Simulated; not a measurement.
Planning a run of the program on PtSSe/PtSSe (1T bilayer). The input:

```yaml
crystal:
  lattice:
    - [3.5939179393, 0.0, 0.0]
    - [-1.7969589697, 3.1124242346, 0.0]
    - [0.0, 0.0, 38.1]
  atoms:
    - { symbol: Pt, position: [0.0, 0.0, 0.4376916655] }
    - { symbol: S, position: [0.3333333333, 0.6666666667, 0.469094015] }
    - { symbol: Se, position: [0.6666666667, 0.3333333333, 0.4024793066] }
    - { symbol: Pt, position: [0.6666666667, 0.3333333333, 0.5623057712] }
    - { symbol: S, position: [0.0, 0.0, 0.5311928772] }
    - { symbol: Se, position: [0.3333333333, 0.6666666667, 0.5975206934] }
  periodic: [true, true, false]
kpoints:
  mp_grid: { grid: [6, 6, 1] }
  band_path:
    path:
      - [0.0, 0.0, 0.0]
      - [0.5, 0.0, 0.0]
      - [0.3333333333, 0.3333333333, 0.0]
      - [0.0666666667, 0.0666666667, 0.0]
      - [0.2666666667, 0.2666666667, 0.0]
      - [0.1, 0.1, 0.0]
    npoints: 1
hamiltonian:
  xc: pbesol
  pseudopotentials: { kind: paw_fr, paw: { folder: soft_1 }, xc_functional: pbe }
scf:
  occupations: { method: fermi_dirac, width: 0.02 }
  n_extra_bands: 12
magnetization:
  noncollinear: true
  spin_orbit: true
output:
  eigenvalues: true
  forces: true
  stress: true
```

```sh
dft run input.yaml --threads 8 --pin off --max-ram 17510MiB --backend cpu --events-out ev --progress --plain --runs-dir out
```

Estimate wall time and host memory on 8 threads of Arm Neoverse V1, shared host.

It took 33 s; on shared hardware allow 17 s to 66 s. Peak host memory was 3.9 GiB. The sizes that set the cost: 8191 plane waves a state, 7 irreducible k points and 13 SCF cycles.

[Paths, hosts, dates, memory and timing lines, banners, echoed tables and standing remarks are left out of the program output.]

[Logs are printed without paths, hosts, clocks, repeated set-up lines and the standing remarks that a program may print on its own settings, such as how far it seeks lower states.]

[Runs of the session that timed out or met a known fault of the program may be left out.]

[Cells called generated may have been cut or substituted from an entry of the Crystallography Open Database or the Materials Project.]

[Hosts, paths, dates, database ids (printed as entryN), source tags and the programs' standing remarks are cut or masked in the printed files.]
